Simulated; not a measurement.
**Changed inputs in constrained RPA: ZrSe2 (1H sheet)**

Aim: hold the target of a cRPA run on ZrSe2 (1H sheet) and move one thing at a time.

Calculated with an electronic-structure code; constrained RPA on PBEsol, plane waves, PAW.

### 1. Starting point

The cell holds 3 atoms: 1 Zr and 2 Se. Its edges and angles: a = 3.644 Å, b = 3.644 Å, c = 30.630 Å, α = 90.0°, β = 90.0°, γ = 120.0°. Vacuum lies along c.

The structure was relaxed with PBEsol. The structure was generated from a model, not taken from a measurement. The runs that relaxed it are not among those shown. The program's search for lower electronic states was switched off, so nothing shows that the state found is the lowest. The default PAW set here is soft_2. Its files were made with PBE. The Coulomb interaction is cut off across the vacuum.

### 2. Base: Zr d, bands c1 to c5, 6×6×1 mesh, medium accuracy

Constrained RPA screens the interaction with every transition except those inside the target bands, which a later many-body model would treat itself.

The input, input.yaml:

```yaml
crystal:
  lattice:
    - [-3.15596551, 1.82209753, 0.0]
    - [0.0, -3.64419507, 0.0]
    - [0.0, 0.0, 30.62976044]
  atoms:
    - { symbol: Zr, position: [0.0, 0.0, 0.3113549128] }
    - { symbol: Se, position: [0.3333333333, 0.6666666667, 0.3662610934] }
    - { symbol: Se, position: [0.3333333333, 0.6666666667, 0.2564487321] }
  periodic: [true, true, false]
kpoints:
  mp_grid: { grid: [6, 6, 1] }
hamiltonian:
  xc: pbesol
scf:
  occupations: { method: gaussian, width: 0.08 }
  n_extra_bands: 19
  max_iter: 150
  lower_state_search: "off"
output:
  crpa:
    kmesh: [6, 6, 1]
    target_bands: [c1, c5]
    projections: [{ species: Zr, l: d, shell: 4 }]
  local_orbitals:
    kmesh: [12, 12, 1]
    orbitals: [{ species: Zr, l: d, shell: 4 }]
    window: { bands: [c1, c5] }
    seedname: lo
```

Run with:

```
> dft run input.yaml --threads 4 --pin off --max-ram 14745MiB --backend cpu --events-out ev --progress --plain --runs-dir out
```

Numbers of over 12 decimals in the logs are rounded to 6 here.

Log:

```text
scf.n_extra_bands = 19 over 22 filled bands (N_el = 44.0): the run solves 41 bands
Engine: dft, aarch64-unknown-linux-gnu
Pseudopotentials: kind: paw
Pseudopotential: Zr, paw, valence charge 12, recommended cutoff 420 eV (normal), Zr.paw
Pseudopotential: Se, paw, valence charge 16, recommended cutoff 420 eV (normal), Se.paw
Functional definition: PBEsol
  exchange = pbesol_x
  correlation = pbesol_c
Crystal: 3 atoms, lattice volume = 352.271 Å³
Basis set: ecut = 420 eV, 6799 PW (Γ)
Bands: 41, of which v1, the nominal top of the filled ones, is band 22 counted from 1 (21 counted from 0)
Symmetry: 12 space group operations
Space group: P-6m2 (ITA 187), of the structure as read, at distance tolerance 7.1e-5 Å
k-points: 7 of 36 (time reversal used)
Non-local potential: Zr, projectors of the file, l = 0: 3, l = 1: 2, l = 2: 2, l = 3: 2
Non-local potential: Se, projectors of the file, l = 0: 2, l = 1: 2, l = 2: 3, l = 3: 1
PAW form: soft (Blöchl's): semilocal exchange-correlation on the pseudo side does not see the compensation charge
PAW frozen core: Zr, regenerated for the run's functional, and the local potential with it (the file was generated under x = pbe(κ = 0.804, μ = 0.219515), c = pbe(β = 0.066725))
PAW frozen core: Se, regenerated for the run's functional, and the local potential with it (the file was generated under x = pbe(κ = 0.804, μ = 0.219515), c = pbe(β = 0.066725))
PAW one-centre angular grid: Zr, 590 points (default); XC on 64 Gauss nodes
PAW one-centre angular grid: Se, 590 points (default); XC on 64 Gauss nodes
Initial density: superposition of atomic densities (neutral atoms: chi_scale 0, normalization atom), corrected by the library's trained network
Initial wavefunctions: pseudopotential atomic-orbital guess
Functional: x = pbesol(κ = 0.804, μ = 0.123457), c = pbesol(β = 0.046)
SCF iter   1: F=—  HF=-14980.587693 eV  |F-HF|=—  |Δ(HF+E_count)|=         —  Δρ=2.00e-3  dr2=1.01e-2  ethr=1.77e-3  ⟨swp⟩=9.4  Hψ=1805  notcnv=0  defer=57
preconditioner: auto → Resta (q_TF=auto, 1.929 Å⁻¹)  ε∞=1.4  [insulator: Δε(μ)=0.850 eV  Ē_g=12.242 eV  σ=0.080 eV  W_gap=1.00  n_scr=18 (ndim 8)  ℏωp=7.9 eV  f_vac=0.770  D(μ)=0.00/eV (n_scr^D=0)  ε∞_Penn≈1.4  vacuum switching on, ρ_ref=1.1e-2 e/Å³]
SCF iter   2: F=—  HF=-14980.588097 eV  |F-HF|=—  |Δ(HF+E_count)|=   4.04e-4  Δρ=1.17e-3  dr2=7.15e-3  ethr=2.29e-5  ⟨swp⟩=3.7  Hψ=562  notcnv=0  defer=88
SCF iter   3: F=—  HF=-14980.589217 eV  |F-HF|=—  |Δ(HF+E_count)|=   1.12e-3  Δρ=7.84e-4  dr2=4.60e-3  ethr=1.62e-5  ⟨swp⟩=2.4  Hψ=256  notcnv=0  defer=88
SCF iter   4: F=—  HF=-14980.589463 eV  |F-HF|=—  |Δ(HF+E_count)|=   2.46e-4  Δρ=1.88e-4  dr2=6.10e-5  ethr=1.05e-5  ⟨swp⟩=2.1  Hψ=243  notcnv=0  defer=88
[...]
SCF 1 converged in 7 iterations: F = -14980.589571 eV  dr2 = 1.32e-8
[...]
NSCF: frozen V_eff on 22 k-points
NSCF: frozen V_eff on 7 k-points
[...]
cRPA screening: q 1/36
cRPA screening: q 2/36
cRPA screening: q 8/36 (q-point 3)
cRPA screening: q 14/36 (q-point 4)
cRPA screening: q 17/36 (q-point 8)
cRPA screening: q 23/36 (q-point 9)
cRPA screening: q 35/36 (q-point 15)
SCF converged after 7 iterations
Free energy (F): -14980.589571 eV
Harris-Foulkes:  -14980.589571 eV  (|F-HF|=4.93e-9)
Internal energy: -14980.589571 eV  (E = F + TS)
E sigma→0 (E₀):  -14980.589571 eV
Fermi energy:    -5.977389 eV
--- Per-component energies (eV) ---
  E_band       = -1528.002107
  E_kinetic    = 571.415386
  E_local      = -95644.095065  (includes V_loc(G=0)·N_el)
  E_nonlocal   = -1105.477758
  E_hartree    = 47341.086632
  E_xc         = -368.019267
  E_vxc        = -387.592673  (∫ρ·V_xc dr)
  E_paw        = -6634.840854  (= ΣΔE_a)
  E_vpaw       = 355.561764  (= ΣTr[D̂ρ^β])
  E_aug_tail   = -0.001150  (compensation charges beyond the density's cutoff)
  E_ewald      = 40857.159884
  E_core_change = 2.182621  (= ΣΔE_core)
  E_smearing   = -0.000000  (= −TS)
  E_closure    = -0.000000  (closes the sum)
  Σ components = -14980.589571   (vs F -14980.589571, Δ=0.00e0)
--- Band table (eV; the first three rows and the last of 7) ---
  k-point 0: bands = [... 18 lower, -7.4833, -6.7707, -6.5395, -6.5395, -4.3476, -2.6155, -2.6155, -2.4967, ... 15 higher]
  k-point 1: bands = [... 18 lower, -7.6308, -7.2516, -6.9869, -6.4132, -4.8002, -2.7832, -2.7448, -2.6977, ... 15 higher]
  k-point 2: bands = [... 18 lower, -8.7757, -7.6426, -6.8218, -6.6972, -5.5639, -2.7671, -2.5196, -2.1088, ... 15 higher]
  k-point 6: bands = [... 18 lower, -8.8866, -8.6148, -7.8756, -6.9813, -4.8003, -3.4015, -1.6838, -1.5971, ... 15 higher]
  ° read free of the cell's end (the report's vacuum.weakly_bound_levels)
  °? not known for the slab's own: over its row's bound_up_to_ev there, or no deeper under its free states than its continued_xc_part_ev in size
--- cRPA (band scheme, projected local orbitals): target bands 23..27 (1-based), 5 Wannier function(s), 6×6×1 mesh, 54 bands' worth read of 59 solved, ecut_chi 136.0 eV, v(q+G=0) probe_charge, pair densities all_electron ---
  χ-basis size per q: N_G = 1224..1302
  window electrons = 0.0000, filled by tetrahedron_uncorrected; constrained ε̄⁻¹(q = 0, 0) head = 0.475579; min gauge Gram eig = 0.4677
  Kanamori averages over each shell's own Wannier functions (sites counted from 0, functions from 1):
    Site 0, 4D, 5 of 5 d orbitals (Wannier functions 1, 2, 3, 4, 5; wannier90's mr 1, 2, 3, 4, 5):
      screened: U = 2.0279 eV, U' = 1.6423 eV, J = 0.1865 eV
      screened d-shell averages: U_bar = F0 = 1.7195 eV, J_bar = 0.2636 eV
      screened, to within: U = 3.6e-3 eV, U' = 3.6e-3 eV, J = 3.5e-4 eV
      screened d-shell averages, to within: U_bar = 2.9e-3 eV, J_bar = 5.2e-4 eV
      bare: V = 8.5477 eV, V' = 7.9575 eV, J = 0.2831 eV
      bare d-shell averages: V_bar = F0 = 8.0756 eV, J_bar = 0.4011 eV
  Hermiticity witness max|P − P†| over intra, direct and exchange elements: 1.24e-14 eV (screened), 8.88e-16 eV (bare)
  Reality witness max|Im| over intra, direct and exchange elements: 1.61e-12 eV (screened), 4.04e-14 eV (bare)
```

Wall time 8.5 min (4 threads of Arm Neoverse V1, shared host); peak memory 2.1 GiB.

Reading the cycles: dr2 is the Hartree energy of the density residual (eV), the measure of convergence; HF is the Harris–Foulkes estimate of the energy, which meets the free energy F at convergence.

This step gave:

* U: 2.028 eV
* U prime (inter-orbital): 1.642 eV
* J: 0.1865 eV
* bare V: 8.548 eV
* bare J: 0.2831 eV
* stated bound on U: 0.003557 eV
* U over bare V: 0.2372
* electrons in the window: 0
* head of the constrained inverse dielectric matrix: 0.4756
* least eigenvalue of the projection's overlap: 0.4677
* target functions: 5
* bands in the sums: 54
* r.m.s. miss of the model bands: 0.001073 eV
* width of the target bands: 4.706 eV
* weight of the projected orbitals in the window: 0.6614

On the Zr d shell, screening brings the on-site interaction from 8.5 eV down to U = 2.03 eV.

### 3. Changed: 3×3×1 mesh

input.yaml: that of step 2 with these lines changed.

```diff
@@ -21,9 +21,4 @@
   crpa:
-    kmesh: [6, 6, 1]
+    kmesh: [3, 3, 1]
     target_bands: [c1, c5]
     projections: [{ species: Zr, l: d, shell: 4 }]
-  local_orbitals:
-    kmesh: [12, 12, 1]
-    orbitals: [{ species: Zr, l: d, shell: 4 }]
-    window: { bands: [c1, c5] }
-    seedname: lo
```

Log:

```text
[...]
Crystal: 3 atoms, lattice volume = 352.271 Å³
Basis set: ecut = 420 eV, 6799 PW (Γ)
Bands: 41, of which v1, the nominal top of the filled ones, is band 22 counted from 1 (21 counted from 0)
Symmetry: 12 space group operations
[...]
k-points: 7 of 36 (time reversal used)
[...]
SCF iter   1: F=—  HF=-14980.587693 eV  |F-HF|=—  |Δ(HF+E_count)|=         —  Δρ=2.00e-3  dr2=1.01e-2  ethr=1.77e-3  ⟨swp⟩=9.4  Hψ=1805  notcnv=0  defer=57
[...]
SCF iter   7: F=-14980.589571 eV  HF=-14980.589571 eV  |F-HF|=4.93e-9  |Δ(HF+E_count)|=   4.05e-7  Δρ=1.84e-6  dr2=1.32e-8  ethr=2.27e-10  ⟨swp⟩=21.0  Hψ=2243  notcnv=0
SCF 1 converged in 7 iterations: F = -14980.589571 eV  dr2 = 1.32e-8
[...]
NSCF: frozen V_eff on 3 k-points
[...]
cRPA screening: q 1/9
cRPA screening: q 2/9
cRPA screening: q 8/9 (q-point 5)
SCF converged after 7 iterations
Free energy (F): -14980.589571 eV
[...]
Internal energy: -14980.589571 eV  (E = F + TS)
E sigma→0 (E₀):  -14980.589571 eV
Fermi energy:    -5.977389 eV
[...]
--- Band table (eV; the first three rows and the last of 7) ---
  k-point 0: bands = [... 18 lower, -7.4833, -6.7707, -6.5395, -6.5395, -4.3476, -2.6155, -2.6155, -2.4967, ... 15 higher]
  k-point 1: bands = [... 18 lower, -7.6308, -7.2516, -6.9869, -6.4132, -4.8002, -2.7832, -2.7448, -2.6977, ... 15 higher]
  k-point 2: bands = [... 18 lower, -8.7757, -7.6426, -6.8218, -6.6972, -5.5639, -2.7671, -2.5196, -2.1088, ... 15 higher]
  k-point 6: bands = [... 18 lower, -8.8866, -8.6148, -7.8756, -6.9813, -4.8003, -3.4015, -1.6838, -1.5971, ... 15 higher]
  ° read free of the cell's end (the report's vacuum.weakly_bound_levels)
[...]
χ-basis size per q: N_G = 1224..1284
[...]
screened: U = 1.8658 eV, U' = 1.4786 eV, J = 0.1843 eV
      screened d-shell averages: U_bar = F0 = 1.5560 eV, J_bar = 0.2618 eV
      screened, to within: U = 3.8e-3 eV, U' = 3.8e-3 eV, J = 4.0e-4 eV
      screened d-shell averages, to within: U_bar = 3.0e-3 eV, J_bar = 5.9e-4 eV
      bare: V = 8.7365 eV, V' = 8.1479 eV, J = 0.2802 eV
      bare d-shell averages: V_bar = F0 = 8.2656 eV, J_bar = 0.3979 eV
[...]
```

Elapsed: 1.7 min, on 4 threads; peak memory 1.9 GiB.

This step gave:

```
U                                                 : 1.866 eV
U prime (inter-orbital)                           : 1.479 eV
J                                                 : 0.1843 eV
bare V                                            : 8.736 eV
bare J                                            : 0.2802 eV
stated bound on U                                 : 0.003749 eV
U over bare V                                     : 0.2136
electrons in the window                           : 0
head of the constrained inverse dielectric matrix : 0.4255
least eigenvalue of the projection's overlap      : 0.4677
target functions                                  : 5
bands in the sums                                 : 54
width of the target bands                         : 4.706 eV
weight of the projected orbitals in the window    : 0.6614
```

On the Zr d shell, screening brings the on-site interaction from 8.7 eV down to U = 1.87 eV.

### 4. Changed: sums over states on smooth products

input.yaml: that of step 3 with these lines changed.

```diff
@@ -21,4 +21,8 @@
   crpa:
-    kmesh: [3, 3, 1]
+    kmesh: [6, 6, 1]
     target_bands: [c1, c5]
     projections: [{ species: Zr, l: d, shell: 4 }]
+    accuracy: sum_over_states
+    pair_densities: pseudo
+    n_empty_bands: 44
+    ecut_chi: 136
```

Log:

```text
[...]
Crystal: 3 atoms, lattice volume = 352.271 Å³
Basis set: ecut = 420 eV, 6799 PW (Γ)
Bands: 41, of which v1, the nominal top of the filled ones, is band 22 counted from 1 (21 counted from 0)
Symmetry: 12 space group operations
[...]
k-points: 7 of 36 (time reversal used)
[...]
χ-basis size per q: N_G = 1224..1302
[...]
U and J over all bands: no bound (output.crpa.accuracy: sum_over_states); those below are of the sums over the bands read on the sphere of ecut_chi alone
[...]
screened: U = 2.1207 eV, U' = 1.6734 eV, J = 0.2171 eV
      screened d-shell averages: U_bar = F0 = 1.7628 eV, J_bar = 0.3066 eV
      bare: V = 8.5477 eV, V' = 7.9575 eV, J = 0.2831 eV
      bare d-shell averages: V_bar = F0 = 8.0756 eV, J_bar = 0.4011 eV
[...]
[key lines of the parts left out:]
SCF converged after 7 iterations
Free energy (F): -14980.589571 eV
Fermi energy:    -5.977389 eV
```

Elapsed: 28 s, on 4 threads; peak memory 0.97 GiB.

This variant gives U = 2.12 eV against 2.03 eV. It is a finite sum over empty states with no bound on its error and stays out of the table below.

### 5. Changed: smooth pair densities

input.yaml: that of step 4 with these lines changed.

```diff
@@ -24,5 +24,2 @@
     projections: [{ species: Zr, l: d, shell: 4 }]
-    accuracy: sum_over_states
     pair_densities: pseudo
-    n_empty_bands: 44
-    ecut_chi: 136
```

Log:

```text
[...]
Crystal: 3 atoms, lattice volume = 352.271 Å³
Basis set: ecut = 420 eV, 6799 PW (Γ)
Bands: 41, of which v1, the nominal top of the filled ones, is band 22 counted from 1 (21 counted from 0)
Symmetry: 12 space group operations
[...]
k-points: 7 of 36 (time reversal used)
[...]
screened d-shell averages: U_bar = F0 = 1.7200 eV, J_bar = 0.2655 eV
      screened, to within: U = 1.8e-3 eV, U' = 1.8e-3 eV, J = 1.6e-4 eV
      screened d-shell averages, to within: U_bar = 1.5e-3 eV, J_bar = 2.3e-4 eV
      screened, sum over states alone: U = 2.1337 eV, U' = 1.6832 eV, J = 0.2188 eV
      screened d-shell averages, sum over states alone: U_bar = F0 = 1.7733 eV, J_bar = 0.3089 eV
      bare: V = 8.5477 eV, V' = 7.9575 eV, J = 0.2831 eV
      bare d-shell averages: V_bar = F0 = 8.0756 eV, J_bar = 0.4011 eV
[...]
[key lines of the parts left out:]
SCF converged after 7 iterations
Free energy (F): -14980.589571 eV
Fermi energy:    -5.977389 eV
```

The job ended after 7.9 min (4 threads; peak memory 2 GiB; 31 min of CPU time).

This step gave:

* U: 2.031 eV
* U prime (inter-orbital): 1.642 eV
* J: 0.1878 eV
* bare V: 8.548 eV
* bare J: 0.2831 eV
* stated bound on U: 0.001727 eV
* U over bare V: 0.2376
* electrons in the window: 0
* head of the constrained inverse dielectric matrix: 0.4756
* least eigenvalue of the projection's overlap: 0.4677
* target functions: 5
* bands in the sums: 54
* width of the target bands: 4.706 eV
* weight of the projected orbitals in the window: 0.6614

On the Zr d shell, screening brings the on-site interaction from 8.5 eV down to U = 2.03 eV.

[end of part 1 of 2]

[Paths, hosts, dates, memory and timing lines, banners, echoed tables and standing remarks are left out of the program output.]

[Logs are printed without paths, hosts, clocks, repeated set-up lines and the standing remarks that a program may print on its own settings, such as how far it seeks lower states.]

[Runs of the session that timed out or met a known fault of the program may be left out.]

[Hosts, paths, dates, database ids (printed as entryN), source tags and the programs' standing remarks are cut or masked in the printed files.]
